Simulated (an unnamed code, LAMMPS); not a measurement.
# Molecular dynamics of glassy 48SiO2-26Al2O3-13ZnO-13CaO (mol %) (150 atoms), part 3 of 3

Aim: follow glassy 48SiO2-26Al2O3-13ZnO-13CaO (mol %) (150 atoms) for a short time with forces from DFT, then look at structure and electrons in the last frame.

unnamed code; Kohn-Sham DFT, PBE, PAW (set soft_2), plane waves.

The cell: 22 Si, 24 Al, 6 Zn, 6 Ca and 92 O. The quench rate of 20 K/ps far exceeds what a furnace or splat quench reaches. The starting topology of bonds comes from the classical model. The Brillouin zone is sampled at Γ only, in a cell whose shortest periodic width is 12 Å.

So far, density (g/cm³): step 5 (distances and neighbours late in the run) 3.00.

## Step 6: Single point at the last frame

The last frame is solved once more, with the analyses that the dynamics left out.

The input, input.yaml:

```yaml
crystal:
  lattice:
    - [12.3086, 0.0, 0.0]
    - [0.0, 12.3086, 0.0]
    - [0.0, 0.0, 12.3086]
  atoms:
    - { symbol: Si, position: [0.14789, 0.93184, 0.91592] }
    - { symbol: Si, position: [0.46082, 0.9402, 0.35727] }
    - { symbol: Si, position: [0.70107, 0.29451, 0.43938] }
    - { symbol: Si, position: [0.89057, 0.65084, 0.50783] }
    - { symbol: Si, position: [0.71009, 0.17122, 0.23028] }
    - { symbol: Si, position: [0.75911, 0.45118, 0.9502] }
    - { symbol: Si, position: [0.71719, 0.54434, 0.36519] }
    - { symbol: Si, position: [0.29923, 0.21727, 0.00594] }
    - { symbol: Si, position: [0.13769, 0.92079, 0.46635] }
    - { symbol: Si, position: [0.51201, 0.05648, 0.82707] }
    - { symbol: Si, position: [0.24295, 0.75081, 0.01853] }
    - { symbol: Si, position: [0.61538, 0.95068, 0.54811] }
    - { symbol: Si, position: [0.11412, 0.83517, 0.22757] }
    - { symbol: Si, position: [0.34863, 0.17247, 0.33026] }
    - { symbol: Si, position: [0.19991, 0.41003, 0.09968] }
    - { symbol: Si, position: [0.94886, 0.20094, 0.80947] }
    - { symbol: Si, position: [0.94436, 0.22385, 0.21728] }
    - { symbol: Si, position: [0.07891, 0.37909, 0.53857] }
    - { symbol: Si, position: [0.82065, 0.87516, 0.40193] }
    - { symbol: Si, position: [0.07228, 0.40646, 0.77908] }
    - { symbol: Si, position: [0.65051, 0.87049, 0.92822] }
    - { symbol: Si, position: [0.49896, 0.60503, 0.4522] }
    - { symbol: Al, position: [0.52707, 0.40046, 0.60283] }
    - { symbol: Al, position: [0.58281, 0.94885, 0.16448] }
    - { symbol: Al, position: [0.2873, 0.65361, 0.7622] }
    - { symbol: Al, position: [0.90171, 0.83401, 0.8587] }
    - { symbol: Al, position: [0.97011, 0.98013, 0.64767] }
    - { symbol: Al, position: [0.15064, 0.61641, 0.54523] }
    - { symbol: Al, position: [0.18898, 0.11849, 0.77774] }
    - { symbol: Al, position: [0.1668, 0.09406, 0.16213] }
    - { symbol: Al, position: [0.36095, 0.97702, 0.02314] }
    - { symbol: Al, position: [0.97204, 0.45209, 0.1105] }
    [... 112 atom lines left out ...]
    - { symbol: O, position: [0.85654, 0.76784, 0.4768] }
    - { symbol: O, position: [0.23716, 0.65689, 0.4503] }
    - { symbol: O, position: [0.16864, 0.47225, 0.52874] }
    - { symbol: O, position: [0.37142, 0.71857, 0.07484] }
    - { symbol: O, position: [0.37287, 0.83567, 0.34193] }
    - { symbol: O, position: [0.97974, 0.41819, 0.4557] }
kpoints:
  mp_grid: { grid: [1, 1, 1] }
hamiltonian:
  xc: pbe
scf:
  occupations: { method: fixed }
output:
  forces: true
  stress: true
  populations: true
  dos:
    method: { smearing: { sigma: 0.1 } }
    de: 0.1
    projected: { site_lists: { Al: [Al], Ca: [Ca], O: [O], Si: [Si], Zn: [Zn] } }
  eigenvalues: true
  write_density: true
  write_potential: true
  volumetric_format: npy
```

Started as:

```
$ dft run input.yaml --threads 4 --pin off --max-ram 8192MiB --backend cpu --events-out ev --progress --plain --runs-dir out
```

Numbers of over 12 decimals in the logs are rounded to 6 here.

The program printed:

```text
[...]
Crystal: 150 atoms, lattice volume = 1864.773 Å³
Basis set: ecut = 420 eV, 36377 PW (Γ), exchange–correlation on 180×180×180 points (8 copies of the dense FFT grid, shifted against one another)
Bands: 572, of which v1, the nominal top of the filled ones, is band 422 counted from 1 (421 counted from 0)
Symmetry: 1 space group operations
[...]
k-points: 1
[...]
SCF iter   1: F=—  HF=-110068.323195 eV  |F-HF|=—  |Δ(HF+E_count)|=         —  Δρ=2.45e-3  dr2=1.65e-1  ethr=1.77e-3  ⟨swp⟩=5.0  Hψ=2069  notcnv=0  defer=148
[...]
SCF iter  10: F=-110068.317039 eV  HF=-110068.317039 eV  |F-HF|=6.69e-9  |Δ(HF+E_count)|=   9.76e-8  Δρ=1.52e-6  dr2=3.84e-8  ethr=1.18e-11  ⟨swp⟩=22.0  Hψ=5770  notcnv=0
SCF 1 converged in 10 iterations: F = -110068.317039 eV  dr2 = 3.84e-8
[...]
SCF converged after 10 iterations
Free energy (F): -110068.317039 eV
[...]
Internal energy: -110068.317039 eV  (E = F + TS)
E sigma→0 (E₀):  -110068.317039 eV
Fermi energy:    5.206744 eV
[...]
--- Forces (eV/Å), atoms counted from 1 ---
  atom   1  Si     1.19263520     1.47320347    -0.63947059
  atom   2  Si     0.24278198    -0.08149789    -0.10559429
  atom   3  Si    -1.13119443    -1.25989755     3.94253903
  atom   4  Si     0.33581762    -3.42312403    -0.26314905
  atom   5  Si    -0.49082248    -1.42761786    -1.81704658
  atom   6  Si    -0.31830329    -1.97696519    -3.55763677
  atom   7  Si     2.22435280     1.39116572     4.52595777
  atom   8  Si     0.42340761    -1.95697154    -1.79195499
  atom   9  Si    -1.31868053    -1.62565825    -0.16996588
  atom  10  Si     1.82963430     1.39864802    -1.60090514
  atom  11  Si     2.96909287    -3.64522182     1.21151275
  atom  12  Si     0.62512244     0.96714082     0.20769032
  atom  13  Si    -2.25713743     0.50536441    -0.75888621
  atom  14  Si    -0.88727429     0.42513884    -2.44592435
[...]
atom 149  O      0.62469566     1.72645842    -1.37561248
  atom 150  O      0.80307445    -1.66849225     1.81926736
  max |Σ_I F_I| component: 1.37e-4 eV/Å
--- Stress (GPa, compression-positive) ---
        2.434468      -1.750619      -1.496932
       -1.750627       4.019087      -1.475310
       -1.496925      -1.475308       2.508745
  P = ⅓ Tr σ = 2.9874 GPa (29.874 kbar)
--- Band table (eV) ---
[...]
--- Löwdin populations: 150 sites ---
  site symbol       q [e]
     0     Si      2.3001
     1     Si      2.3232
     2     Si      2.3692
[...]
149      O      6.9799
  spilling = 0.011182 (of n_electrons = 844.000000)
```

Wall time 47 s (4 threads of Arm Neoverse V2, shared host); peak memory 3 GiB.

The run gave:

- free energy: -110068.3170 eV
- free energy per atom: -733.7888 eV/atom
- SCF cycles: 10
- pressure: 2.987 GPa
- r.m.s. force component: 1.31 eV/Å
- longest force: 5.258 eV/Å
- Fermi energy: 5.207 eV
- gap (highest filled to lowest empty level): 2.353 eV
- spilling of the projection: 0.01118

Neighbours are counted within 2.23 Å (O-Al), 2.16 Å (O-Si), 2.93 Å (O-Ca), 2.48 Å (O-Zn), the cutoffs taken from the dynamics.

Length of the force by element and coordination:

| element | coordination | atoms | mean length of the force (eV/Å) | spread | least | most |
| --- | --- | --- | --- | --- | --- | --- |
| Al | all | 24 | 1.82 | 0.741 | 0.427 | 3.68 |
| Al | 3 | 1 | 1.82 | 0 | 1.82 | 1.82 |
| Al | 4 | 23 | 1.82 | 0.757 | 0.427 | 3.68 |
| Ca | all | 6 | 1.38 | 0.692 | 0.624 | 2.35 |
| Ca | 5 | 2 | 1.46 | 0.838 | 0.624 | 2.30 |
| Ca | 6 | 3 | 1.38 | 0.689 | 0.831 | 2.35 |
| Ca | 7 | 1 | 1.20 | 0 | 1.20 | 1.20 |
| O | all | 92 | 1.93 | 1.04 | 0.437 | 5.12 |
| O | 2 | 34 | 1.74 | 0.761 | 0.437 | 3.72 |
| O | 3 | 56 | 2.05 | 1.17 | 0.439 | 5.12 |
| O | 4 | 2 | 2.04 | 0.399 | 1.64 | 2.44 |
| Si | all | 22 | 2.83 | 1.34 | 0.277 | 5.26 |
| Zn | all | 6 | 1.03 | 0.315 | 0.720 | 1.56 |
| Zn | 4 | 4 | 0.970 | 0.227 | 0.782 | 1.35 |
| Zn | 5 | 2 | 1.14 | 0.418 | 0.720 | 1.56 |

Löwdin charges by element and coordination (they lack the spilled electrons, 0.063 e an atom on average):

| element | coordination | atoms | mean charge (e) | spread | least | most |
| --- | --- | --- | --- | --- | --- | --- |
| Al | all | 24 | 1.31 | 0.0442 | 1.20 | 1.38 |
| Al | 3 | 1 | 1.31 | 0 | 1.31 | 1.31 |
| Al | 4 | 23 | 1.31 | 0.0452 | 1.20 | 1.38 |
| Ca | all | 6 | 1.80 | 0.0164 | 1.77 | 1.82 |
| Ca | 5 | 2 | 1.81 | 0.0024 | 1.81 | 1.81 |
| Ca | 6 | 3 | 1.80 | 0.0209 | 1.77 | 1.82 |
| Ca | 7 | 1 | 1.81 | 0 | 1.81 | 1.81 |
| O | all | 92 | -0.861 | 0.0699 | -1.02 | -0.717 |
| O | 2 | 34 | -0.818 | 0.0586 | -0.994 | -0.717 |
| O | 3 | 56 | -0.883 | 0.0635 | -1.02 | -0.763 |
| O | 4 | 2 | -0.952 | 0.0061 | -0.958 | -0.946 |
| Si | all | 22 | 1.69 | 0.038 | 1.59 | 1.75 |
| Zn | all | 6 | 1.53 | 0.0177 | 1.51 | 1.55 |
| Zn | 4 | 4 | 1.52 | 0.012 | 1.51 | 1.54 |
| Zn | 5 | 2 | 1.54 | 0.0101 | 1.53 | 1.55 |

States in the cell by windows of 1 eV, zero at the Fermi level; the larger projections on atomic orbitals stand beside the total:

| from (eV) | to (eV) | total | O p | Zn d | O s |
| --- | --- | --- | --- | --- | --- |
| -18 | -17 | 52.3 | 0.5 | 0.1 | 41.6 |
| -17 | -16 | 14.8 | 0.2 | 0.0 | 11.3 |
| -16 | -15 | 0.8 | 0.0 | 0.0 | 0.6 |
| -15 | -11 | 0.0 | 0.0 | 0.0 | 0.0 |
| -11 | -10 | 2.2 | 1.5 | 0.0 | 0.1 |
| -10 | -9 | 11.2 | 7.5 | 0.1 | 0.6 |
| -9 | -8 | 18.4 | 12.5 | 0.4 | 0.9 |
| -8 | -7 | 33.4 | 22.3 | 3.5 | 0.9 |
| -7 | -6 | 61.0 | 37.4 | 12.6 | 1.1 |
| -6 | -5 | 90.4 | 51.9 | 25.5 | 1.8 |
| -5 | -4 | 86.4 | 64.4 | 9.4 | 2.0 |
| -4 | -3 | 97.2 | 84.1 | 3.3 | 1.6 |
| -3 | -2 | 110.3 | 100.8 | 2.2 | 1.2 |
| -2 | -1 | 82.8 | 76.8 | 2.0 | 0.6 |
| -1 | 0 | 18.1 | 16.9 | 0.3 | 0.1 |
| 0 | 1 | 0.5 | 0.5 | 0.0 | 0.0 |
| 1 | 2 | 0.0 | 0.0 | 0.0 | 0.0 |
| 2 | 3 | 3.3 | 0.5 | 0.0 | 0.6 |
| 3 | 4 | 7.0 | 1.3 | 0.0 | 1.0 |
| 4 | 5 | 20.7 | 2.8 | 0.0 | 2.4 |

With fixed occupations the program's Fermi level is the highest filled level; weight inside the gap is the broadening of levels at its edges.

Between -26 and -18 eV lie 152 more states.

The levels nearest the highest filled one (over half full), pooled over k-points and spins:

| level less the highest filled one (eV) | occupation |
| --- | --- |
| -0.657 | 2 |
| -0.587 | 2 |
| -0.445 | 2 |
| -0.195 | 2 |
| -0.179 | 2 |
| 0 | 2 |
| 2.35 | 0 |
| 3.02 | 0 |
| 3.75 | 0 |
| 3.77 | 0 |
| 3.87 | 0 |
| 4.12 | 0 |

Electrostatic potential energy in the ac plane at fractional y = 0.406, with atoms of Si and Al and Zn and Ca and O within 0.2 Å of it. With pseudopotentials it is smooth inside the atoms' cores, unlike the true potential.

Ten even steps from '0' (-40 eV) to '9' (11 eV), each cell a mean:
```
99999999999998777899999874125446999
99999999999999645899999764225899999
99999999999998301698899887678999999
86557899987777645887789999999999999
51002643675665789988789999999999998
50002300165776689998634799988889998
75346754686556789998300498753468998
22689999998888998777634798400037896
11589999999999986566678997400047995
65446899999999986677578998754578998
72002789999999987666689999988899999
63003789999999999888899999999999986
16667899998899999999999998999999830
37999999877788999999999733699999841
89999998765578999999999400389999987
89999999865678999999999744799999877
89999999988889999999999999999999877
99999966899999999999998889999999988
99999732699999999999876568899999988
88999865799999999888741125899999876
67898411268999996226731015899998655
57887200058999986226874457899998655
78867521378998877789998888898435776
99878887899998666899999987674002799
```
Columns run along a (12.3 Å; values clipped at the 3rd and 97th percentile), rows up along c (12.3 Å). Atoms in or near the plane, at fractional coordinates: Si at (0.20, 0.10), Si at (0.07, 0.78), Al at (0.53, 0.60), Al at (0.34, 0.77), Zn at (0.66, 0.15), Ca at (0.81, 0.66), O at (0.71, 0.39), O at (0.62, 0.72), O at (0.86, 0.01), O at (0.20, 0.76), O at (0.98, 0.46).

Valence density in the ac plane at fractional y = 0.406, with atoms of Si and Al and Zn and Ca and O within 0.2 Å of it. It is the smooth field of the valence electrons, not physical close to the nuclei.

Ten steps, logarithmic in the rise over the least value, from '0' (0 e/Å³) to '9' (16 e/Å³), each cell a mean:
```
01121100001111222100012333224564210
00000000000012455310013443222221000
11100000000013677421112332211100000
12111122210013565321111111111000001
22112456531001222111222100000000001
21113578642001111112566420011100001
33322456531011221113677531245420012
66421112110011222113465422477752124
77531000000001122111222111467742125
44322211000000011000110000234420013
22123332100000011111110000011000011
43223332100000012211110000000000234
75322211000000011111101122110001467
64210000011100000000002466420001367
32100000133320000000002578631000233
21000000123310000000001456420000122
11000112111100000000000122100000122
11001355421000000000000000000000122
21002466521000000000113321000001233
31001345421000012332248963100001244
21111222221000124664348973100001222
12233210122111125664224431111222111
12444321223221113332111111124565311
12444211122221111110001111235786410
```
Columns run along a (12.3 Å), rows up along c (12.3 Å). Atoms in or near the plane, at fractional coordinates: Si at (0.20, 0.10), Si at (0.07, 0.78), Al at (0.53, 0.60), Al at (0.34, 0.77), Zn at (0.66, 0.15), Ca at (0.81, 0.66), O at (0.71, 0.39), O at (0.62, 0.72), O at (0.86, 0.01), O at (0.20, 0.76), O at (0.98, 0.46).

Mean Löwdin charges: Al +1.31, Ca +1.80, O -0.86, Si +1.69, Zn +1.53 e (they miss 1.1 % of the electrons, so they add up to more than the cell's charge).

Local excerpt of 10 atoms (numbers count through the whole input) about Si18, which bears the longest force; x, y, z are measured from there.

| atom | x | y | z | distance (Å) | bonds | Löwdin charge (e) | Fx | Fy | Fz (eV/Å) |
| --- | --- | --- | --- | --- | --- | --- | --- | --- | --- |
| Si18 | 0.00 | 0.00 | 0.00 | 0.00 | 4 | 1.72 | -2.40 | 3.30 | -3.31 |
| O120 | 0.64 | -1.34 | -0.37 | 1.53 | 2 | -0.85 | 0.26 | -2.38 | -0.51 |
| O108 | -0.73 | 0.03 | 1.40 | 1.58 | 3 | -0.82 | -1.20 | 0.37 | 4.35 |
| O147 | 1.10 | 1.15 | -0.12 | 1.60 | 3 | -0.90 | 1.81 | 1.00 | 0.15 |
| O150 | -1.22 | 0.48 | -1.02 | 1.66 | 2 | -0.98 | 0.80 | -1.67 | 1.82 |
| Si20 | -0.08 | 0.34 | 2.96 | 2.98 | 4 | 1.70 | -1.16 | 1.73 | 0.61 |
| Al28 | 0.88 | 2.92 | 0.08 | 3.05 | 4 | 1.32 | -2.37 | -1.22 | 0.16 |
| Zn51 | -1.33 | 1.23 | -2.58 | 3.15 | 4 | 1.51 | 0.35 | 0.70 | -0.02 |
| Al33 | 1.50 | -2.75 | -0.30 | 3.15 | 4 | 1.34 | 1.32 | -0.04 | 1.01 |
| O112 | 1.49 | 0.24 | 2.77 | 3.16 | 2 | -0.81 | 0.31 | -0.28 | 0.27 |

The column of bonds counts only the pairs O-Al within 2.23 Å, O-Si within 2.16 Å, O-Ca within 2.93 Å, O-Zn within 2.48 Å; other neighbours, such as metal atoms beside each other in a compound, aren't counted, and periodic images can show an atom twice.

## Step 7: Outcome

```yaml
mean_temperature_second_half: 747.9 K
temperature_swing_second_half: 42.92 K
slope_of_the_conserved_energy_against_time_by_least_squares: 0.0596 meV/atom/ps
free_energy_per_atom: -733.7888 eV/atom
pressure: 2.987 GPa
r_m_s_force_component: 1.31 eV/Å
spacing_of_highest_filled_and_lowest_empty_level: 2.353 eV
wall_time_of_the_3_dft_runs: 33 min
```

In words: Over the second half of 116 fs the temperature averages 748 K with swings of 43 K r.m.s. The conserved energy stays within 0.12 meV/atom, peak to peak. The mean temperature of 748 K lies well off the 900 K of the input: without a thermostat, part of the starting kinetic energy flows into potential energy (about half from a start near a minimum). The count of bonds goes from 243 in the first frame to 244 in the last, by one set of cutoffs: 4 pairs passed out of them and 5 came within. The run spans 0.12 ps, too short for its means to be equilibrium values. Counting bonds as in the table, 96 % of Al atoms have 4, 50 % of Ca atoms have 6, 61 % of O atoms have 3 and all Si atoms have 4 bonded neighbours. Counting bonds to Si and Al alone, not to Zn, 82 % of the oxygens join two of these atoms and 10 % one; 9 % join three.

Between filled and empty levels lie 2.35 eV (at Γ alone); a semilocal functional tends to put such gaps too low. In a disordered cell it changes from sample to sample, and tail or defect levels can set it.

Caveats: The network of bonds at the start is that of the classical potential that made the cell; in DFT 4 of its 243 bonded pairs passed out of the cutoffs and 5 came within them. The pressure of 3.0 GPa is that of one thermal frame at a volume set beforehand, without the kinetic term.

[Logs are printed without paths, hosts, clocks, repeated set-up lines and the standing remarks that a program may print on its own settings, such as how far it seeks lower states.]

[Hosts, paths, dates, database ids (printed as entryN), source tags and the programs' standing remarks are cut or masked in the printed files.]
